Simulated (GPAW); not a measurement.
Records of electronic-structure calculations.

**Work function of NbSi2N4 monolayer at several levels**

The cell holds 7 atoms: 4 N, 2 Si and 1 Nb. Cell: a = 2.936 Å, b = 2.936 Å, c = 21.084 Å, α = 90.0°, β = 90.0°, γ = 120.0°. Vacuum lies along c.

```
method                              : GPAW, PAW setups; slab in vacuum (and 2 further levels or steps)
program                             : GPAW 26.7.0
settings of one run                 : mode pw, cutoff 500 eV, PBE, k mesh (12, 12), fermi-dirac smearing, smearing width 0.05 eV, nbands 200, dipole on, probe 4.8 Å, vac 7 Å, collinear spin, starting moments 0 0 0 1 0 0 0 μB
cost                                : 9 runs, 66 min in all on 1 thread of Arm Neoverse V2, shared host (the runs of this entry)
notes                               : One magnetic start was tried; another order may lie lower. The layer’s cell and atoms come from the relaxation; spin-orbit coupling and temperature are left out.
work function, upper and lower face : 5.503 and 5.496 eV
dipole along the normal             : -2.9e-4 e Å
```

With plane waves and PBE the work function is 5.50 eV on the upper face and 5.50 eV on the lower. Over the sound runs of the table the upper face's work function spans 5.310 (RPBE) to 6.087 eV (LDA).

[Logs are printed without paths, hosts, clocks, repeated set-up lines and the standing remarks that a program may print on its own settings, such as how far it seeks lower states.]

[Hosts, paths, dates, database ids (printed as entryN), source tags and the programs' standing remarks are cut or masked in the printed files.]
